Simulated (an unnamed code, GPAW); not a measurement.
# Photoemission of Si(111) with Cl on 25 % of the top atoms and H on the rest

Aim: core-level components, unfolded bands and work function of Si(111) with Cl on 25 % of the top atoms and H on the rest.

Calculated with the unnamed code and GPAW 26.7.0; DFT, PBE, plane-wave PAW, default files, scalar-relativistic, in the first sound run; inputs show where later runs differ.

Most raw output is cut from this account.

### 1. The structure

The cell holds 32 atoms: 1 Cl, 7 H and 24 Si. Cell: a = 7.679 Å, b = 7.679 Å, c = 24.594 Å, α = 90.0°, β = 90.0°, γ = 60.0°. It derives from Si. How the cell was made: terminated face; group: Cl; share of top atoms: 0.25; rest: H; oxygen in back bonds: 0; lower face: H. Regions: ad, 4 atoms (1 Cl and 3 H); L1, 4 atoms (4 Si); L2, 4 atoms (4 Si); L3, 4 atoms (4 Si); mid, 4 atoms (4 Si); rest, 12 atoms (8 Si and 4 H). Vacuum lies along c.

### 2. Relaxation

Levels and vacuum steps follow bond lengths, so the atoms are relaxed first. 12 atoms are held to stand for the bulk. A dipole correction cancels the field between unlike faces.

File input.yaml:

```yaml
crystal:
  lattice:
    - [7.6791796437, 0.0, 0.0]
    - [3.8395898218, 6.6503646517, 0.0]
    - [0.0, 0.0, 24.5937769138]
  atoms:
    - { symbol: Cl, position: [0.0, 0.0, 0.715375153] }
    - { symbol: H, position: [0.5, 0.0, 0.686506061] }
    - { symbol: H, position: [0.0, 0.5, 0.686506061] }
    - { symbol: H, position: [0.5, 0.5, 0.686506061] }
    - { symbol: Si, position: [0.0, 0.0, 0.630800912] }
    - { symbol: Si, position: [0.5, 0.0, 0.630800912] }
    - { symbol: Si, position: [0.0, 0.5, 0.630800912] }
    - { symbol: Si, position: [0.5, 0.5, 0.630800912] }
[... 20 atom lines left out ...]
    - { symbol: H, position: [0.0, 0.0, 0.284624847] }
    - { symbol: H, position: [0.5, 0.0, 0.284624847] }
    - { symbol: H, position: [0.0, 0.5, 0.284624847] }
    - { symbol: H, position: [0.5, 0.5, 0.284624847] }
kpoints:
  mp_grid: { grid: [3, 3, 1] }
scf:
  occupations: { method: fermi_dirac, width: 0.02 }
  n_extra_bands: 23
hamiltonian:
  xc: pbe
  pseudopotentials: { kind: paw }
output:
  forces: true
  write_potential: true
  volumetric_format: []
efield:
  axis: 3
  dipole_correction: true
relax:
  f_tol: 0.03
  max_steps: 70
  constraints: [{ sites: [20, 21, 22, 23, 24, 25, 26, 27, 28, 29, 30, 31] }]
```

Run with:

```console
dft run input.yaml --threads 8 --pin off --max-ram 24576MiB --backend cpu --events-out ev --progress --plain --runs-dir out
```

It took 19 s on 8 threads of Arm Neoverse V2, shared host; peak memory 1.8 GiB; 2.3 min of CPU time.

Relaxation path:

```csv
step,energy less that of the first step (eV),largest force component (eV/Å)
1,0.0000,2.8671
2,-0.4393,1.0949
3,-0.5274,0.1008
4,-0.5285,0.0546
5,-0.5293,0.0125
```

Forces are held to the 6 operations that the run works with; a distortion that breaks them can't arise in this run.

The atoms that moved most (Å):

```csv
atom,dx,dy,dz,length
H2,0.000,-0.006,0.170,0.170
H3,-0.005,0.003,0.170,0.170
H4,0.005,0.003,0.170,0.170
Si10,0.000,0.000,0.043,0.043
Si8,-0.003,-0.002,0.039,0.039
Si6,0.000,0.003,0.039,0.039
Si7,0.003,-0.002,0.039,0.039
Si9,0.000,0.012,0.037,0.039
```

The relaxed structure:

```cif
data_structure
_symmetry_space_group_name_H-M 'P 1'
_symmetry_Int_Tables_number 1
_cell_length_a 7.6792
_cell_length_b 7.6792
_cell_length_c 24.5938
_cell_angle_alpha 90.000
_cell_angle_beta 90.000
_cell_angle_gamma 60.000
_cell_volume 1255.99
loop_
_atom_site_label
_atom_site_type_symbol
_atom_site_fract_x
_atom_site_fract_y
_atom_site_fract_z
_atom_site_occupancy
Cl1 Cl 0.00000 0.00000 0.71610 1
H2 H 0.50043 0.99914 0.69342 1
H3 H 0.99914 0.50043 0.69342 1
H4 H 0.50043 0.50043 0.69342 1
Si5 Si 0.00000 0.00000 0.63060 1
Si6 Si 0.49974 0.00051 0.63237 1
Si7 Si 0.00051 0.49974 0.63237 1
Si8 Si 0.49974 0.49974 0.63237 1
Si9 Si 0.83245 0.33510 0.60042 1
Si10 Si 0.33333 0.33333 0.60068 1
Si11 Si 0.83245 0.83245 0.60042 1
Si12 Si 0.33510 0.83245 0.60042 1
Si13 Si 0.83343 0.33315 0.50428 1
Si14 Si 0.33333 0.33333 0.50460 1
Si15 Si 0.83343 0.83343 0.50428 1
Si16 Si 0.33315 0.83343 0.50428 1
Si17 Si 0.16679 0.16679 0.47187 1
Si18 Si 0.66642 0.16679 0.47187 1
Si19 Si 0.16679 0.66642 0.47187 1
Si20 Si 0.66667 0.66667 0.47181 1
Si21 Si 0.16667 0.16667 0.37586 1
Si22 Si 0.66667 0.16667 0.37586 1
Si23 Si 0.16667 0.66667 0.37586 1
Si24 Si 0.66667 0.66667 0.37586 1
Si25 Si 0.00000 0.00000 0.34399 1
Si26 Si 0.50000 0.00000 0.34399 1
Si27 Si 0.00000 0.50000 0.34399 1
Si28 Si 0.50000 0.50000 0.34399 1
H29 H 0.00000 0.00000 0.28462 1
H30 H 0.50000 0.00000 0.28462 1
H31 H 0.00000 0.50000 0.28462 1
H32 H 0.50000 0.50000 0.28462 1
```

This step gave:

```
free energy                                                         : -16450.6382 eV
Fermi energy                                                        : 0.1069 eV
symmetry operations                                                 : 6
gap on the k-mesh                                                   : 1.104 eV
ionisation potential, upper face                                    : 5.204 eV
upper vacuum level less the lowest empty level (Kohn–Sham affinity) : 4.100 eV
ionisation potential, lower face                                    : 4.677 eV
```

The relaxation ends 17 meV an atom lower, with a largest force component of 0.012 eV/Å on the free atoms.

### 3. Bands by layer

This is the main run. States are solved along the surface zone's path and weighed by where they lie along the normal, since photoemission sees the top layers. The cell holds 4 small cells, so the bands are unfolded.

File input.yaml:

```yaml
crystal:
  lattice:
    - [7.6791796437, 0.0, 0.0]
    - [3.8395898218, 6.6503646517, 0.0]
    - [0.0, 0.0, 24.5937769138]
  atoms:
    - { symbol: Cl, position: [0.0, 0.0, 0.7161024986] }
    - { symbol: H, position: [0.5004318722, -0.0008637443, 0.6934169233] }
    - { symbol: H, position: [-0.0008637443, 0.5004318722, 0.6934169233] }
    - { symbol: H, position: [0.5004318722, 0.5004318722, 0.6934169233] }
    - { symbol: Si, position: [0.0, 0.0, 0.6306046876] }
    - { symbol: Si, position: [0.4997449778, 0.0005100443, 0.6323668425] }
    - { symbol: Si, position: [0.0005100443, 0.4997449778, 0.6323668425] }
    - { symbol: Si, position: [0.4997449778, 0.4997449778, 0.6323668425] }
[... 20 atom lines left out ...]
    - { symbol: H, position: [0.0, 0.0, 0.284624847] }
    - { symbol: H, position: [0.5, 0.0, 0.284624847] }
    - { symbol: H, position: [0.0, 0.5, 0.284624847] }
    - { symbol: H, position: [0.5, 0.5, 0.284624847] }
kpoints:
  mp_grid: { grid: [3, 3, 1] }
scf:
  occupations: { method: fermi_dirac, width: 0.02 }
  n_extra_bands: 36
hamiltonian:
  xc: pbe
  pseudopotentials: { kind: paw }
output:
  forces: true
  write_potential: true
  volumetric_format: []
  dos:
    projected:
      site_lists:
        adsorbate: [0, 1, 2, 3]
        layer_1: [4, 5, 6, 7]
        layer_2: [8, 9, 10, 11]
        layer_3: [12, 13, 14, 15]
        middle: [16, 17, 18, 19]
        other_layers: [20, 21, 22, 23, 24, 25, 26, 27, 28, 29, 30, 31]
    de: 0.05
    e_range: [-30, 12]
    method: { smearing: { sigma: 0.12, scheme: gaussian } }
  eigenstates:
    kpoints:
      - [0.33333333, -0.33333333, 0.0]
      - [0.25, -0.375, 0.0]
      - [0.16666667, -0.41666667, 0.0]
      - [0.08333333, -0.45833333, 0.0]
      - [0.0, 0.5, 0.0]
      - [-0.08333333, 0.45833333, 0.0]
      # [... 29 more points ...]
      - [0.25, 0.5, 0.0]
      - [0.29166667, -0.41666667, 0.0]
    e_range: [-8.0, 6.0]
    unfold:
      supercell_matrix: [[2, 0, 0], [0, 2, 0], [0, 0, 1]]
      layers:
        axis: 3
        edges: [0.121982, 0.385166, 0.400781, 0.599946, 0.61652, 0.878743]
efield:
  axis: 3
  dipole_correction: true
```

The job ended after 2.1 min (8 threads; peak memory 6.6 GiB; 17 min of CPU time).

This step gave:

* Fermi energy: 0.1067 eV
* zero of energy: valence-band maximum
* share of occupied states in no projected shell: 0.0116 of the occupied states in the window

A(k,E), total over k along the path and E. Zero: valence-band maximum.

Values in eV⁻¹, 12 rows by 16 columns, each cell a mean:
```
2.3 2.5 3.9 4.1 3.2 3.5 1.8 2.4 4.7 2.8 2.4 1.9 1.5 1.0 2.6 2.5
0.5 1.2 1.6 2.8 3.9 4.4 5.8 5.4 3.0 1.9 1.4 1.4 1.7 2.4 2.1 0.5
2.4 1.9 1.8 1.8 2.0 2.7 2.6 2.8 2.4 1.9 2.1 1.8 1.4 2.1 1.8 2.4
0.1 0.2 0.1 0.1 0.1 0.2 0.7 0.4 0.3 1.0 1.5 2.0 2.4 1.3 0.4 0.2
0.1 0.1 0.1 0.1 0.1 0.4 1.4 0.9 0.3 0.1 0.2 0.2 0.2 0.1 0.1 0.1
0.1 0.1 0.2 0.5 1.5 3.2 4.1 3.9 2.3 1.3 0.9 0.4 0.3 0.1 0.1 0.1
0.8 1.0 1.1 2.3 2.9 2.8 1.3 1.9 3.1 2.6 2.5 2.5 2.5 1.9 1.0 0.7
2.1 2.2 3.1 2.4 2.2 0.6 0.3 0.3 1.4 1.9 1.7 1.9 2.0 2.4 2.3 2.2
2.9 3.1 2.4 2.2 1.4 1.1 1.1 1.1 1.2 1.9 1.8 1.7 1.9 2.2 3.0 2.9
1.4 0.9 0.9 0.9 0.4 0.3 0.3 0.3 0.3 0.6 1.1 0.8 0.7 0.6 0.8 1.4
0.3 0.9 1.2 1.0 0.9 0.9 0.8 0.8 0.9 0.9 1.2 1.0 0.2 0.2 0.2 0.2
1.7 1.2 1.1 0.9 0.9 0.9 0.9 0.9 0.9 0.9 1.0 1.4 1.8 1.7 1.7 1.8
```
Columns: k along the path (Å⁻¹) from 0 to 2.58; rows upwards: E (eV) from -7.15 to 4.90.

A(k,E), top over k along the path and E. Zero: valence-band maximum.

Ten even steps from '0' (0.01 eV⁻¹) to '9' (1.27 eV⁻¹), each cell a mean:
```
543445556864445784442211112455
333467653265446754234333324533
001123556778997423322223344100
112111124444444432221111134311
433333323344334333233111231134
000000000002321122223455421110
000000000000000000111112100000
000000000000000000000000000000
000000000001210000000000000000
000000000135663210000000000000
000000013455345432221000000000
000122244543224544443322211000
222112433310001222123444333222
334455433210001233332222233333
444444343221111134333333334444
666555544455555444445677777766
666553321111111113343333334566
111001100000100000111111111111
000011133333233333211000000000
001123210000000001132100000000
222221222211111222211222233222
111111000000000000011111111111
```
Columns: k along the path (Å⁻¹) from 0 to 2.58; rows upwards: E (eV) from -7.15 to 4.90.

A(k,E), middle over k along the path and E. Zero: valence-band maximum.

Ten even steps from '_' (0.02 eV⁻¹) to '@' (2.87 eV⁻¹), each cell a mean:
```
--::--++==========++::______..==**::::::::......____..------
..::::--##%%##**--..++--..::==**++++----========--::----::..
______::--==++****##**%%@@@@##**------::::::::::--++--::____
..::::......::--++************++--::::::..........--##==::..
**++++++++++========**++====++==::::::--==::....::--..::++**
........______________::==--....----::::--==++======--::....
__________________________________..::--::::------..________
__________________________________________......____________
______________________..::::________________________________
__________________::--==++++==::::__________________________
____________..::----++**####++==::::::::..__________________
______..::::::==++****++--==**##**====------::::::..________
----::....::====----::______..------============--==--------
------==++++==----::__________..::::::::----======----------
::::------::::::::______________..::....::::::::--==----::::
::::::::::::::::::..............::::..............::----::::
--==----::..::::__________________..::..............::--==--
....______::..______________________..::________________....
________::..__......................__..::__________________
____..::....__________________________....::________________
==--::......::::::::::......::::::::::......----============
....__..::..__________________________..::..................
```
Columns: k along the path (Å⁻¹) from 0 to 2.58; rows upwards: E (eV) from -7.15 to 4.90.

A(k,E), bottom over k along the path and E. Zero: valence-band maximum.

Ten even steps from '_' (0.01 eV⁻¹) to '@' (2.44 eV⁻¹), each cell a mean:
```
----::----====++++**::......::==##====--::....______..------
..::::--==++====::--##++----**##++--::::::::::::::..----::..
______....::====++++++%%@@@@**--::::::......::::::----..____
__....______..::--====----------::......__________::--::..__
::::::::::::......::------------::::..::::..____::::__..::::
______________________..::..____....::::::--====--....______
____________________________________..............__________
____________________________________________________________
______________________..::..________________________________
__________________..--==**++--::..__________________________
______________..::--====--====--::::....____________________
________......--------::....------------::::......__________
......____..--::::::..________::::......::--------::........
........--==--..::..____________::..............::::::......
::::::----::..--..______________..--::............::--::::::
======--::----......................::--::::::::::::::======
==------::..________________________....::::::::::--------==
______________________________________..____________________
________..__..........................__..__________________
______........______________________........________________
::::......__................................::::::::::::::::
________....____________________________......______________
```
Columns: k along the path (Å⁻¹) from 0 to 2.58; rows upwards: E (eV) from -7.15 to 4.90.

Peaks of A(k,E) at the labelled points: for each region the eleven nearest the zero at most, each over 6 % of that point's highest, less those above the energy where the solved bands run out; weight and spread sum the levels within three half widths or 0.3 eV, so near peaks share levels. Peaks of the spectral function, the first 40 of 128 rows:

```csv
point,weight on,E (eV),A (1/eV),weight near the peak,rms spread of levels (eV)
K,total,-4.37,3.502,1.638,0.112
K,total,-4.25,3.393,2.555,0.212
K,total,-3.93,4.62,2.725,0.175
K,total,-3.83,4.57,2.466,0.137
K,total,-3.13,3.159,1.207,0.137
K,total,-2.81,1.74,0.429,0.056
K,total,-2.23,4.976,1.795,0.055
K,total,-1.71,0.704,0.17,0.076
K,total,2.19,2.454,0.618,0
K,total,2.57,6.828,2.339,0.059
K,total,3.41,0.443,0.082,0.078
K,top,-4.23,1.291,0.466,0.108
K,top,-3.77,1.283,0.553,0.112
K,top,-3.29,0.557,0.305,0.175
K,top,-3.13,0.583,0.34,0.192
K,top,-2.81,0.728,0.223,0.053
K,top,-2.21,0.779,0.288,0.071
K,top,-1.71,0.282,0.091,0.078
K,top,-1.25,0.084,0.022,0.057
K,top,2.19,0.439,0.112,0
K,top,2.57,1.122,0.382,0.058
K,top,3.41,0.101,0.023,0.104
K,middle,-6.59,3.435,1.096,0.014
K,middle,-4.37,1.943,0.827,0.099
K,middle,-3.79,1.051,0.501,0.131
K,middle,-3.13,1.312,0.464,0.118
K,middle,-2.81,0.627,0.138,0.061
K,middle,-2.23,3.018,1.103,0.054
K,middle,2.19,1.614,0.423,0
K,middle,2.57,3.785,1.29,0.059
K,middle,4.61,1.829,0.824,0.097
K,bottom,-6.57,1.432,0.449,0.003
K,bottom,-4.37,0.581,0.16,0.075
K,bottom,-3.95,2.439,0.973,0.084
K,bottom,-3.57,0.875,0.509,0.143
K,bottom,-3.13,1.032,0.327,0.085
K,bottom,-2.25,0.969,0.32,0.04
K,bottom,2.21,0.332,0.069,0
K,bottom,2.57,1.515,0.526,0.061
K,bottom,4.61,1.898,0.775,0.09
```

The DOS has structure finer than the step of the table below, so its rows give means over 0.5 eV, whole bins alone (the curve runs from -17.6 to 4.63 eV). Peaks (eV: height): total -6.57: 29.7, -2.77: 27.5, 3.53: 27.4, 4.33: 44.6; Si 3p -2.77: 21.0, -2.27: 21.1, -1.67: 22.7, 4.23: 22.8; Si 3s -10.57: 8.43, -9.47: 8.66, -8.97: 12.3, -6.57: 12.3; H 1s -6.47: 2.18, -5.47: 1.88, -3.57: 2.92, -2.77: 2.10; Cl 3p -4.37: 2.03, -3.57: 4.22, -2.77: 2.95, -2.17: 1.03.

Table of DOS by E, zero at the valence-band maximum; means over each step; values in states/eV/cell:

```csv
E (eV),total,Si 3p,Si 3s,H 1s,Cl 3p,Cl 3s
-16.5,0,0,0,0,0,0
-16.0,1.63,0.136,0.0954,3.4e-4,0.0136,1.38
-15.5,2.37,0.198,0.139,4.9e-4,0.0198,2.01
-15.0,0,0,0,0,0,0
-14.5,0,0,0,0,0,0
-14.0,0,0,0,0,0,0
-13.5,0,0,0,0,0,0
-13.0,0,0,0,0,0,0
-12.5,0,0,0,0,0,0
-12.0,0.0124,6.1e-4,0.0114,2.7e-4,1.4e-5,2.8e-5
-11.5,1.51,0.183,1.28,0.0297,0.00163,0.00310
-11.0,2.41,0.384,1.93,0.0632,0.00393,0.00697
-10.5,6.90,1.58,5.04,0.197,0.0141,0.0204
-10.0,5.76,1.41,4.01,0.251,0.0213,0.0227
-9.5,10.0,2.67,6.96,0.277,0.0290,0.0254
-9.0,11.5,3.14,7.59,0.592,0.0761,0.0457
-8.5,5.39,1.60,3.40,0.294,0.0438,0.0179
-8.0,5.24,1.46,3.08,0.536,0.0925,0.0319
-7.5,5.43,1.89,2.88,0.476,0.106,0.0244
-7.0,2.85,1.10,1.40,0.251,0.0579,0.0112
-6.5,16.7,8.04,6.76,1.25,0.342,0.0535
-6.0,7.60,3.71,3.05,0.532,0.210,0.0162
-5.5,6.03,2.38,1.83,1.19,0.480,0.0402
-5.0,2.91,1.54,0.861,0.343,0.118,0.00571
-4.5,6.85,4.18,0.904,0.590,1.06,0.0193
-4.0,16.1,11.3,0.795,2.40,1.33,0.00479
-3.5,19.4,12.6,1.60,2.02,2.90,0.00300
-3.0,16.1,12.9,0.574,0.989,1.39,6.0e-4
-2.5,17.9,15.0,0.785,0.830,1.11,6.2e-4
-2.0,17.0,15.3,0.649,0.328,0.566,0.00160
-1.5,17.8,15.8,0.535,0.672,0.570,0.00214
-1.0,9.94,9.15,0.102,0.380,0.146,9.1e-4
-0.5,3.59,3.48,4.7e-4,8.3e-5,0.0258,0
0.0,1.13,1.09,1.8e-4,3.0e-5,0.00571,0
0.5,0.00673,0.00630,1.1e-4,0,2.9e-5,0
1.0,2.41,1.35,0.667,0.0367,0.00938,0.00234
1.5,3.65,2.00,0.984,0.0724,0.0399,0.00714
2.0,14.2,7.74,3.71,0.461,0.165,0.0278
2.5,15.1,8.43,3.48,0.533,0.128,0.0265
3.0,18.3,10.3,3.58,0.641,0.136,0.0276
3.5,22.5,14.0,2.59,1.33,0.0856,0.0188
4.0,19.7,10.8,2.37,0.739,0.0748,0.0139
```

(Part 1 of 2 ends here.)

[Logs are printed without paths, hosts, clocks, repeated set-up lines and the standing remarks that a program may print on its own settings, such as how far it seeks lower states.]

[Hosts, paths, dates, database ids (printed as entryN), source tags and the programs' standing remarks are cut or masked in the printed files.]

[Maps of the electrostatic potential energy from the unnamed code leave out the sawtooth potential of an applied field or a dipole correction, so their vacuum need not be flat; work functions include it.]
